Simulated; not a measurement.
# CaFe5O6 (Fe on 83 % of the Ca sites, one arrangement): unfolded bands

Wanted: the spectral function A(k,E) of CaFe5O6 (Fe on 83 % of the Ca sites, one arrangement) along the parent's path.

Program: an electronic-structure code. Level of theory: DFT, PBEsol+U, plane-wave PAW, default files, scalar-relativistic. Results are calculated unless marked as measured.

The structure was built from a prototype and need not be the compound's stable phase.

In doubt: warnings of the run leave room for a lower electronic state, so energies may not be the lowest and differences between runs may mislead.

## 1. Set-up

Symmetry: C2/m, No. 12, monoclinic system. The conventional cell has a = 5.357 Å, b = 9.278 Å, c = 5.357 Å, α = 90.00°, β = 109.47°, γ = 90.00°. Nearest to Fe lie 6 O at 2.11 to 2.22 Å. Nearest to Fe lie 6 O at 2.08 to 2.27 Å. Nearest to Fe lie 6 O at 2.07 to 2.21 Å. Nearest to Ca lie 6 O at 2.28 to 2.30 Å. O has 5 Fe at 2.08 to 2.27 Å and 1 Ca at 2.28 Å nearest. Nearest to O lie 5 Fe at 2.07 to 2.22 Å and 1 Ca at 2.30 Å. It derives from CaO. How the cell was made: substitutional alloy; site: Ca; solute: Fe; fraction 0.8333; sites picked by the rule 'clustered', which a small cell need not show; lattice typed at the start. Farther neighbours and most contacts between anions are not listed.

## 2. Unfolding onto the small cell

The supercell folds the bands of 6 small cells together. Projecting each state on the small cell's wave vectors undoes that and gives the initial-state part of what angle-resolved photoemission maps, without matrix elements.

Input file input.yaml:

```yaml
crystal:
  lattice:
    - [2.1867875, -2.1867875, -4.373575]
    - [2.1867875, 4.373575, 2.1867875]
    - [2.1867875, -2.1867875, 4.373575]
  atoms:
    - { symbol: Fe, position: [0.6665463627, 0.3330927253, 0.0], spin: 3.0 }
    - { symbol: Fe, position: [0.5020584934, 0.0041169868, 0.5], spin: 3.0 }
    - { symbol: Fe, position: [0.8333333333, 0.6666666667, 0.5], spin: 3.0 }
    - { symbol: Fe, position: [0.000120304, 0.000240608, 0.0], spin: 3.0 }
    - { symbol: Ca, position: [0.3333333333, 0.6666666667, 0.0] }
    - { symbol: Fe, position: [0.1646081732, 0.3292163465, 0.5], spin: 3.0 }
    - { symbol: O, position: [0.7764700633, 0.0170023507, 0.2490270535] }
    - { symbol: O, position: [0.5889154477, 0.6666666667, 0.7298772881] }
    - { symbol: O, position: [0.8901966034, 0.3163309827, 0.7509729465] }
    - { symbol: O, position: [0.0777512189, 0.6666666667, 0.2701227119] }
    - { symbol: O, position: [0.4261343793, 0.3163309827, 0.2490270535] }
    - { symbol: O, position: [0.2405322873, 0.0170023507, 0.7509729465] }
magnetization:
  spin_polarized: true
kpoints:
  mp_grid: { grid: [6, 6, 4] }
scf:
  occupations: { method: fermi_dirac, width: 0.02 }
  n_extra_bands: 11
hamiltonian:
  xc: pbesol
  pseudopotentials: { kind: paw }
  hubbard: [{ species: Fe, l: d, u_eff: 5.3 }]
output:
  forces: true
  stress: true
  efg: { contact_densities: true }
  dos:
    projected: true
    de: 0.05
    e_range: [-30, 12]
    method: { smearing: { sigma: 0.1, scheme: gaussian } }
  eigenstates:
    kpoints:
      - [0.0, 0.0, 0.0]
      - [-0.05, 0.1, -0.05]
      - [-0.1, 0.2, -0.1]
      - [-0.15, 0.3, -0.15]
      - [-0.2, 0.4, -0.2]
      - [-0.25, 0.5, -0.25]
      # [... 33 more points ...]
      - [-0.375, 0.125, -0.375]
      - [-0.4375, 0.0625, -0.4375]
    e_range: [-9.0, 7.0]
    unfold: { supercell_matrix: [[-2, 0, 1], [1, 0, 1], [0, 2, -1]] }
  write_density: true
  write_potential: true
  elf: true
  volumetric_format: npy
```

The run is started by

```console
dft run input.yaml --threads 4 --pin off --max-ram 12288MiB --backend cpu --events-out ev --progress --plain --runs-dir out
```

Numbers of over 12 decimals in the logs are rounded to 6 here.

The log of the run:

```text
Warning: the band count 74 (scf.n_extra_bands) hosts the net moment |M| = 15.0000 μB (N_el = 126) but caps the reachable moment at 2·n_bands − N_el = 22.0000 μB, below the 85 bands that the automatic rule leaves for it — a moment growing past the seed, or the majority channel's smearing tail, pins there with fewer empty majority states than that count leaves; raise or omit scf.n_extra_bands unless the cap is intended
Fe: projections on atomic orbitals take those of the free atom [Ne] 3s2 3p6 3d6 4s2, of charge +0.00 (hamiltonian.pseudopotentials.projection_atoms); the dataset's partial waves leave at most 1.1e-6 of an orbital's norm unspanned inside its sphere
Ca: projections on atomic orbitals take those of the free atom [Ne] 3s2 3p6 4s2, of charge +0.00 (hamiltonian.pseudopotentials.projection_atoms); the dataset's partial waves leave at most 2.9e-7 of an orbital's norm unspanned inside its sphere
O: projections on atomic orbitals take those of the free atom [He] 2s2 2p4, of charge +0.00 (hamiltonian.pseudopotentials.projection_atoms); the dataset's partial waves leave at most 1.9e-8 of an orbital's norm unspanned inside its sphere
scf.n_extra_bands = 11 over 63 filled bands (N_el = 126.0): the run solves 74 bands
Engine: dft, x86_64-unknown-linux-gnu
Pseudopotentials: kind: paw
Pseudopotential: Fe, paw, valence charge 16, recommended cutoff 420 eV (normal), Fe.paw
Pseudopotential: Ca, paw, valence charge 10, recommended cutoff 420 eV (normal), Ca.paw
Pseudopotential: O, paw, valence charge 6, recommended cutoff 420 eV (normal), O.paw
Functional definition: PBEsol
  exchange = pbesol_x
  correlation = pbesol_c
Crystal: 12 atoms, lattice volume = 125.488 Å³
Basis set: ecut = 420 eV, 2439 PW (Γ), exchange–correlation on 72×72×72 points (8 copies of the dense FFT grid, shifted against one another)
Bands: 74, of which v1, the nominal top of the filled ones, is band 63 counted from 1 (62 counted from 0)
Symmetry: 4 space group operations
Space group: C2/m (ITA 12), of the structure as read, at distance tolerance 5.0e-5 Å
Magnetic group: BNS 12.58 (UNI 65), of the structure as read, at distance tolerance 5.0e-5 Å
k-points: 47 of 144
Non-local potential: Fe, projectors of the file, l = 0: 3, l = 1: 2, l = 2: 3, l = 3: 1
Non-local potential: Ca, projectors of the file, l = 0: 3, l = 1: 2, l = 2: 2
Non-local potential: O, projectors of the file, l = 0: 2, l = 1: 2, l = 2: 1
PAW form: soft (Blöchl's): semilocal exchange-correlation on the pseudo side does not see the compensation charge
PAW frozen core: Fe, regenerated for the run's functional, and the local potential with it (the file was generated under x = pbe(κ = 0.804, μ = 0.219515), c = pbe(β = 0.066725))
PAW frozen core: Ca, regenerated for the run's functional, and the local potential with it (the file was generated under x = pbe(κ = 0.804, μ = 0.219515), c = pbe(β = 0.066725))
PAW frozen core: O, regenerated for the run's functional, and the local potential with it (the file was generated under x = pbe(κ = 0.804, μ = 0.219515), c = pbe(β = 0.066725))
PAW one-centre angular grid: Fe, 590 points (default); XC on 64 Gauss nodes
PAW one-centre angular grid: Ca, 110 points (default); XC on 64 Gauss nodes
PAW one-centre angular grid: O, 110 points (default); XC on 64 Gauss nodes
Initial density: superposition of atomic densities (chi_scale 0.1, normalization cell, long waves kept (reshape's long-wave potential 0.02 eV rms))
Starting moments: Σ|m| = 15 μB on 5 of 12 sites
Initial wavefunctions: pseudopotential atomic-orbital guess
Functional: x = pbesol(κ = 0.804, μ = 0.123457), c = pbesol(β = 0.046)
SCF iter   1: F=—  HF=-27391.718245 eV  |F-HF|=—  |Δ(HF+E_count)|=         —  Δρ=1.26e-1 (↑1.26e-1 ↓9.70e-2)  dr2=3.59e1  dr2_m=5.78e0  M=19.697 μB ∫|m|=19.699 μB  β_m=1.00  ethr=3.10e-3  ⟨swp⟩=6.9  Hψ=29799  notcnv=0
preconditioner: auto → Kerker (q_TF=auto, 2.730 Å⁻¹)  [metal: Δε(μ)=0.003 eV  Ē_g=8.486 eV  σ=0.020 eV  W_gap=0.03  n_scr=40 (ndim 8)  ℏωp=30.4 eV  f_vac=0.000  D(μ)=14.46/eV (n_scr^D=188)]
spin=Collinear: Kerker preconditioning applied to the charge; magnetization (m = ρ↑ − ρ↓) channel mixes plain (no charge-response kernel on spin).
SCF iter   2: F=—  HF=-27386.971070 eV  |F-HF|=—  |Δ(HF+E_count)|=    4.75e0  Δρ=7.87e-2 (↑4.50e-2 ↓7.87e-2)  dr2=7.66e0  dr2_m=3.08e0  M=20.000 μB ∫|m|=20.169 μB  β_m=0.30  ethr=3.10e-3  ⟨swp⟩=2.9  Hψ=16465  notcnv=0  defer=54
SCF iter   3: F=—  HF=-27388.586845 eV  |F-HF|=—  |Δ(HF+E_count)|=    1.62e0  Δρ=4.95e-2 (↑3.49e-2 ↓4.95e-2)  dr2=7.39e0  dr2_m=8.53e-1  M=20.000 μB ∫|m|=20.208 μB  β_m=1.00  ethr=3.10e-3  ⟨swp⟩=2.0  Hψ=11371  notcnv=0  defer=53
SCF iter   4: F=—  HF=-27389.242707 eV  |F-HF|=—  |Δ(HF+E_count)|=   6.56e-1  Δρ=3.09e-2 (↑2.71e-2 ↓3.09e-2)  dr2=4.13e0  dr2_m=1.88e-1  M=20.000 μB ∫|m|=20.222 μB  β_m=0.30  ethr=3.10e-3  ⟨swp⟩=2.7  Hψ=9012  notcnv=0  defer=53
SCF iter   5: F=—  HF=-27390.583025 eV  |F-HF|=—  |Δ(HF+E_count)|=    1.34e0  Δρ=8.53e-2 (↑1.57e-2 ↓8.53e-2)  dr2=8.91e0  dr2_m=2.38e0  M=20.000 μB ∫|m|=20.154 μB  β_m=0.30  ethr=3.10e-3  ⟨swp⟩=3.0  Hψ=13185  notcnv=0  defer=61
SCF iter   6: F=—  HF=-27392.799859 eV  |F-HF|=—  |Δ(HF+E_count)|=    2.22e0  Δρ=1.43e-1 (↑1.84e-2 ↓1.43e-1)  dr2=3.49e1  dr2_m=5.18e0  M=20.000 μB ∫|m|=20.097 μB  β_m=0.30  ethr=3.10e-3  ⟨swp⟩=3.2  Hψ=11688  notcnv=0  defer=69
SCF iter   7: F=—  HF=-27392.798700 eV  |F-HF|=—  |Δ(HF+E_count)|=   1.16e-3  Δρ=1.11e-1 (↑1.57e-2 ↓1.11e-1)  dr2=2.58e1  dr2_m=2.84e0  M=20.000 μB ∫|m|=20.088 μB  β_m=0.30  ethr=3.10e-3  ⟨swp⟩=2.4  Hψ=10783  notcnv=0  defer=72
SCF iter   8: F=—  HF=-27392.342428 eV  |F-HF|=—  |Δ(HF+E_count)|=   4.56e-1  Δρ=8.50e-2 (↑1.70e-2 ↓8.50e-2)  dr2=1.84e1  dr2_m=1.51e0  M=20.000 μB ∫|m|=20.074 μB  β_m=0.30  ethr=3.10e-3  ⟨swp⟩=2.4  Hψ=10750  notcnv=0  defer=67
SCF iter   9: F=—  HF=-27392.164017 eV  |F-HF|=—  |Δ(HF+E_count)|=   1.78e-1  Δρ=7.17e-2 (↑2.40e-2 ↓7.17e-2)  dr2=1.56e1  dr2_m=7.77e-1  M=20.000 μB ∫|m|=20.058 μB  β_m=0.30  ethr=3.10e-3  ⟨swp⟩=2.2  Hψ=8759  notcnv=0  defer=68
SCF iter  10: F=—  HF=-27391.008165 eV  |F-HF|=—  |Δ(HF+E_count)|=    1.16e0  Δρ=1.06e-1 (↑1.37e-2 ↓1.06e-1)  dr2=1.42e1  dr2_m=3.67e0  M=20.000 μB ∫|m|=20.063 μB  β_m=0.30  ethr=3.10e-3  ⟨swp⟩=3.1  Hψ=13938  notcnv=0  defer=106
[...]
spin-set hold released at iteration 15 (site moments' squared step at or under half its running peak, from the soft ceiling on): the magnetisation degrees of freedom join the quasi-Newton model from the next iteration; the mixer history was flushed
[...]
preconditioner: auto → Resta (q_TF=auto, 2.730 Å⁻¹)  ε∞=8.3  [insulator: Δε(μ)=1.738 eV  Ē_g=11.252 eV  σ=0.020 eV  W_gap=1.00  n_scr=40 (ndim 8)  ℏωp=30.4 eV  f_vac=0.000  D(μ)=0.00/eV (n_scr^D=0)  ε∞_Penn≈8.3]
spin=Collinear: Resta preconditioning applied to the charge; magnetization (m = ρ↑ − ρ↓) channel mixes plain (no charge-response kernel on spin).
SCF iter   2: F=—  HF=-27395.185061 eV  |F-HF|=—  |Δ(HF+E_count)|=   5.52e-4  Δρ=6.56e-4 (↑6.56e-4 ↓6.29e-4)  dr2=2.14e-3  dr2_m=1.33e-5  M=20.000 μB ∫|m|=20.006 μB  ethr=7.94e-7  ⟨swp⟩=1.0  Hψ=30396  notcnv=0
SCF iter   3: F=—  HF=-27395.184526 eV  |F-HF|=—  |Δ(HF+E_count)|=   5.35e-4  Δρ=6.58e-5 (↑6.58e-5 ↓4.17e-5)  dr2=7.99e-6  dr2_m=4.36e-7  M=20.000 μB ∫|m|=20.006 μB  ethr=7.94e-7  ⟨swp⟩=1.0  Hψ=16814  notcnv=0
SCF iter   4: F=—  HF=-27395.184807 eV  |F-HF|=—  |Δ(HF+E_count)|=   2.82e-4  Δρ=7.33e-5 (↑7.33e-5 ↓4.99e-5)  dr2=5.72e-6  dr2_m=1.37e-6  M=20.000 μB ∫|m|=20.006 μB  ethr=8.28e-9  ⟨swp⟩=1.0  Hψ=26561  notcnv=0
an SCF along what the orbitals of the run's state read of its open shells (or to have them read: on a GPU, or by another smearing), with 2 of the crystal's symmetry operations given up, reached no lower state that the run goes on to. This is no proof of a minimum
WARN: an SCF from ferrimagnetic starting moments (-3.72, 3.72, 3.72, -3.72, 0.00, 3.72, 0.00, 0.00, 0.00, 0.00, 0.00, 0.00 Bohr magnetons, atom by atom) was not made, by what the run has read of turns of its moments that order reads lower: the deck asks for what bars it, or types moments that do (magnetization.spin_polarized, in the input reference, names some of the keys), or the run goes by scf.lower_state_search: light, the default, which as a rule tries one only behind a close that has lost an order of both signs, or on which an open d or half-filled 4f shell of a PAW file has lost a moment that was set nearer to Hund's than to what is left; [rest of the remark cut]
NSCF: frozen V_eff on 41 k-points
SCF converged after 38 iterations
Magnetization: 20.0000 μB (73.0000 up, 53.0000 down)
Absolute magnetization: 20.0066 μB (∫|ρ↑−ρ↓|, with the PAW one-centre terms)
Spin contamination: 0.0303 ħ² per cell (⟨S²⟩ above its minimum at these occupations)
Per-site moments (μB) at R_I (Å): [(3.445713, 0.868740), (3.436345, 0.858925), (3.428731, 0.855877), (3.445713, 0.868740), (0.00526688, 0.941038), (3.436345, 0.858925), (0.155046, 0.858925), (0.144172, 0.855877), (0.155046, 0.858925), (0.144172, 0.855877), (0.155046, 0.858925), (0.155046, 0.858925)]
Free energy (F): -27395.184509 eV
Harris-Foulkes:  -27395.184509 eV  (|F-HF|=1.79e-8)
Internal energy: -27395.184509 eV  (E = F + TS)
E sigma→0 (E₀):  -27395.184509 eV
Fermi energy:    13.354790 eV
--- Per-component energies (eV) ---
  E_band       = -1524.972107
  E_kinetic    = 3030.134477
  E_local      = -14387.936246  (includes V_loc(G=0)·N_el)
  E_nonlocal   = 1526.482807
  E_hartree    = 5826.364901
  E_xc         = -1141.795940
  E_vxc        = -1466.404057  (∫ρ·V_xc dr)
  E_hubbard    = 3.884265  (on-site DFT+U / exact-exchange correction)
  E_vhub       = -75.014401  (the Hubbard potential's part of the band-sum identity)
  E_paw        = -8454.276615  (= ΣΔE_a)
  E_vpaw       = -1804.980166  (= ΣTr[D̂ρ^β])
  E_aug_tail   = 0.018832  (compensation charges beyond the density's cutoff)
  E_ewald      = -13799.287522
  E_core_change = 1.226530  (= ΣΔE_core)
  E_smearing   = -0.000000  (= −TS)
  E_closure    = 0.000000  (closes the sum)
  Σ components = -27395.184509   (vs F -27395.184509, Δ=0.00e0)
--- Forces (eV/Å), atoms counted from 1 ---
  atom   1  Fe    -0.00761172    -0.00761172     0.00000000
  atom   2  Fe     0.03458396     0.03458396     0.00000000
  atom   3  Fe     0.00000000     0.00000000     0.00000000
  atom   4  Fe     0.00761172     0.00761172    -0.00000000
  atom   5  Ca     0.00000000     0.00000000    -0.00000000
  atom   6  Fe    -0.03458396    -0.03458396    -0.00000000
  atom   7  O     -0.01722648    -0.02436850     0.00313609
  atom   8  O      0.02607077    -0.02607077    -0.01284570
  atom   9  O      0.01722648     0.02436850    -0.00313609
  atom  10  O     -0.02607077     0.02607077     0.01284570
  atom  11  O      0.02436850     0.01722648     0.00313609
  atom  12  O     -0.02436850    -0.01722648    -0.00313609
  max |Σ_I F_I| component: 6.94e-18 eV/Å
--- Stress (GPa, compression-positive) ---
        6.876248      -1.009710      -0.029258
       -1.009710       6.876248       0.029258
       -0.029185       0.029185       3.279591
  P = ⅓ Tr σ = 5.6774 GPa (56.774 kbar)
--- PAW observables at the nuclei: V_zz in 10²¹ V/m², potentials from the cell's mean, atoms counted from 1 ---
  atom   1  Fe V_zz =   +18.012686   η = 0.0608   by run symmetry: allowed
            electrostatic potential = -3206.979767 V   contact ρ = 100331.655760 e/Å³   contact ρ_s (e/Å³): all electrons -2.701683, valence +6.221118
  atom   2  Fe V_zz =   +18.401140   η = 0.3925   by run symmetry: allowed
            electrostatic potential = -3206.985944 V   contact ρ = 100331.923443 e/Å³   contact ρ_s (e/Å³): all electrons -2.950806, valence +6.000013
  atom   3  Fe V_zz =   +15.638919   η = 0.1753   by run symmetry: allowed
            electrostatic potential = -3207.088638 V   contact ρ = 100331.673249 e/Å³   contact ρ_s (e/Å³): all electrons -2.929960, valence +6.015910
  atom   4  Fe V_zz =   +18.012686   η = 0.0608   by run symmetry: allowed
            electrostatic potential = -3206.979767 V   contact ρ = 100331.655760 e/Å³   contact ρ_s (e/Å³): all electrons -2.701683, valence +6.221118
  atom   5  Ca V_zz =    +0.710503   η = 0.2723   by run symmetry: allowed
            electrostatic potential = -2220.993383 V   contact ρ = 41138.988554 e/Å³   contact ρ_s (e/Å³): all electrons +0.229639, valence +0.234249
  atom   6  Fe V_zz =   +18.401140   η = 0.3925   by run symmetry: allowed
            electrostatic potential = -3206.985944 V   contact ρ = 100331.923443 e/Å³   contact ρ_s (e/Å³): all electrons -2.950806, valence +6.000013
  atom   7  O  V_zz =    -2.720696   η = 0.2487   by run symmetry: allowed
            electrostatic potential = -626.906816 V   contact ρ = 2143.346878 e/Å³   contact ρ_s (e/Å³): all electrons +1.894993, valence +2.120818
  atom   8  O  V_zz =    -1.999005   η = 0.1733   by run symmetry: allowed
            electrostatic potential = -626.795009 V   contact ρ = 2143.435746 e/Å³   contact ρ_s (e/Å³): all electrons +1.833106, valence +2.041214
  atom   9  O  V_zz =    -2.720696   η = 0.2487   by run symmetry: allowed
            electrostatic potential = -626.906816 V   contact ρ = 2143.346878 e/Å³   contact ρ_s (e/Å³): all electrons +1.894993, valence +2.120818
  atom  10  O  V_zz =    -1.999005   η = 0.1733   by run symmetry: allowed
            electrostatic potential = -626.795009 V   contact ρ = 2143.435746 e/Å³   contact ρ_s (e/Å³): all electrons +1.833106, valence +2.041214
  atom  11  O  V_zz =    -2.720696   η = 0.2487   by run symmetry: allowed
            electrostatic potential = -626.906816 V   contact ρ = 2143.346878 e/Å³   contact ρ_s (e/Å³): all electrons +1.894993, valence +2.120818
  atom  12  O  V_zz =    -2.720696   η = 0.2487   by run symmetry: allowed
            electrostatic potential = -626.906816 V   contact ρ = 2143.346878 e/Å³   contact ρ_s (e/Å³): all electrons +1.894993, valence +2.120818
--- Band table (eV; the first three rows and the last of 94) ---
  k-point 0 ↑: bands = [... 59 lower, 9.6087, 9.7868, 9.8259, 9.9075, 10.3754, 10.4931, 10.5418, 10.7090, ... 7 higher]
  k-point 1 ↑: bands = [... 59 lower, 9.6224, 9.6722, 9.7110, 9.8612, 10.0921, 10.4311, 10.4463, 10.8516, ... 7 higher]
  k-point 2 ↑: bands = [... 59 lower, 9.4013, 9.4402, 9.5925, 9.8305, 10.2780, 10.3273, 10.6012, 11.0887, ... 7 higher]
  k-point 46 ↓: bands = [... 59 lower, 16.3719, 16.4504, 16.5456, 16.7168, 16.8037, 16.8807, 16.9228, 17.0478, ... 7 higher]
Occupation matrices written to <dir>
```

The job ended after 1.8 min (4 threads of Intel Xeon 6975P-C (Granite Rapids), shared host; peak memory 3.2 GiB; 6.7 min of CPU time).

A gap read on the k-mesh alone can miss the band edges.

This step gave:

| Property | Result |
| --- | --- |
| free energy | -27395.1845 eV |
| Fermi energy | 13.35 eV |
| magnetization | 20.00 μB |
| absolute magnetization | 20.01 μB |
| symmetry operations | 4 |
| pressure | 5.677 GPa |
| gap on the k-mesh | 1.738 eV |
| zero of energy | valence-band maximum |
| share of occupied states in no projected shell | 0.0113 of the occupied states in the window |

A(k,E), total, spin up over k along the path and E. Zero: valence-band maximum.

Values in eV⁻¹, 12 rows by 16 columns, each cell a mean:
```
0.23 0.03 0.02 0.01 0.02 0.02 0.03 0.03 0.07 0.23 0.04 0.04 0.04 0.02 0.02 0.01
0.06 0.04 0.03 0.03 0.03 0.04 0.13 0.13 0.06 0.06 0.07 0.24 0.24 0.06 0.04 0.03
0.15 0.13 0.11 0.09 0.12 0.26 0.67 0.72 0.23 0.16 0.52 1.38 1.34 0.53 0.24 0.10
0.42 0.45 0.23 0.13 0.21 0.52 0.40 0.44 0.75 0.50 1.18 0.38 0.41 0.60 0.37 0.21
2.40 1.91 1.12 0.36 0.56 0.65 0.63 0.96 1.51 2.22 0.53 0.33 0.37 0.67 0.51 0.39
0.73 0.90 1.57 1.51 1.27 0.95 1.01 0.78 0.94 0.81 0.80 0.56 0.58 0.94 1.21 1.25
0.64 0.63 0.89 1.68 1.39 1.05 0.66 0.64 0.67 0.65 0.78 0.78 0.70 0.82 1.26 1.66
1.08 0.83 0.95 1.60 1.63 1.13 0.86 0.64 0.93 1.08 0.77 0.56 0.58 0.83 1.10 1.59
1.24 1.33 1.26 1.29 1.30 1.17 1.08 1.29 1.35 1.25 1.32 1.08 1.05 0.97 1.16 1.52
1.34 1.39 1.14 1.08 1.21 1.54 1.22 1.34 1.44 1.33 1.47 0.78 0.56 1.21 1.42 0.98
0.73 1.02 1.23 0.81 0.84 1.08 1.40 1.40 0.83 0.75 1.12 1.57 1.56 1.47 1.13 0.81
0.12 0.18 0.21 0.14 0.14 0.25 0.54 0.33 0.14 0.12 0.21 0.87 1.01 0.51 0.21 0.15
```
Columns: k along the path (Å⁻¹) from 0 to 6.45 (not evenly spaced); rows upwards: E (eV) from -7.82 to 1.65.

(Part 1 of 2 ends here.)

[Logs are printed without paths, hosts, clocks, repeated set-up lines and the standing remarks that a program may print on its own settings, such as how far it seeks lower states.]

[Hosts, paths, dates, database ids (printed as entryN), source tags and the programs' standing remarks are cut or masked in the printed files.]

[Maps of the electrostatic potential energy from the program leave out the sawtooth potential of an applied field or a dipole correction, so their vacuum need not be flat; work functions include it.]
